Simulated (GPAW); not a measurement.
# 1T-SbSeI monolayer: dipole along the normal against field, fitted and tested on a withheld row

System: 1T-SbSeI monolayer, 1 I, 1 Sb and 1 Se in the cell. Cell as run: a = 4.167, b = 4.167, c = 19.575 Å, angles 90.0, 90.0, 120.0°, 3 atoms. From the study “1T-SbSeI monolayer in an electric field”.

Method: GPAW, PAW setups; layer in a repeated cell with vacuum, relaxation of atoms and in-plane cell; induced dipole against applied field (GPAW 26.7.0). Settings shared by all rows: cutoff 400 eV. The levels nearest the Fermi level on the mesh lie 1.27 eV apart, so the slab is gapped there: the smearing puts the Fermi level inside the gap, and from either face the ionisation energy is the work function plus 0.68 eV. Both are Kohn-Sham levels on the mesh, and semilocal gaps are too small, so the affinity tends to come out too large and the ionisation energy too small. The layer's cell and atoms come from the relaxation; spin-orbit coupling and temperature are left out.

The table, with one value held back:

| field (V/Å) | dipole along the normal (e·Å) |
| --- | --- |
| -0.2 | -0.0982 |
| -0.1 | -0.0507 |
| -0.05 | -0.0270 |
| 0 | -0.0030 |
| 0.05 | 0.0205 |
| 0.1 | 0.0442 |
| 0.2 | ? |
| 0.3 | 0.1391 |

What dipole along the normal should the row at field = 0.2 V/Å hold? Fit a suitable law to the other rows.

**Law.** In a weak field the induced dipole is proportional to the field, so the points should lie on a straight line whose intercept is the permanent dipole. In symbols, p = c0 + c1 F, with dipole along the normal in e·Å.

**Fit.** Least squares on 7 rows: the means are 0.0142857 for F and 0.00355714 for the value; the sums about the means are Sxx = 0.153571 and Sxy = 0.0728793. So c1 = Sxy/Sxx = 0.474563 and c0 = 0.00355714 − c1 × 0.0142857 = -0.0032223.

```
field (V/Å)  computed       fit  computed − fit
       -0.2   -0.0982  -0.09813        -0.00007
       -0.1   -0.0507  -0.05068        -0.00002
      -0.05   -0.0270  -0.02695        -0.00005
          0   -0.0030  -0.00322         0.00022
       0.05    0.0205   0.02051        -0.00001
        0.1    0.0442   0.04423        -0.00003
        0.3    0.1391   0.13915        -0.00005
```

The slope, 0.475 e Å²/V, is the response of the cell; times 14.40 eV Å it is a polarisability volume α of 6.83 Å³. Over the cell's area of 15.04 Å², 4πα/A = 5.71 Å, which in a slab model is d (1 − 1/ε).

**Prediction.** At field = 0.2 V/Å the law predicts 0.09169 e·Å. The computed value is 0.0917 e·Å, within one unit of its last digit of the prediction. The row lies between fitted rows, so this is an interpolation. The miss is of the size of the rounding of the printed values.

Measured cost of this study's runs, whether or not they are used above (GPAW, whole script, PBE, SbSeI, 3 atoms, k-mesh 9×9, cutoff 400 eV): 8 runs, 14 to 35 s each, on 1 thread of AMD EPYC 9R14 (Zen 4), shared host.

[Logs are printed without paths, hosts, clocks, repeated set-up lines and the standing remarks that a program may print on its own settings, such as how far it seeks lower states.]

[Hosts, paths, dates, database ids (printed as entryN), source tags and the programs' standing remarks are cut or masked in the printed files.]
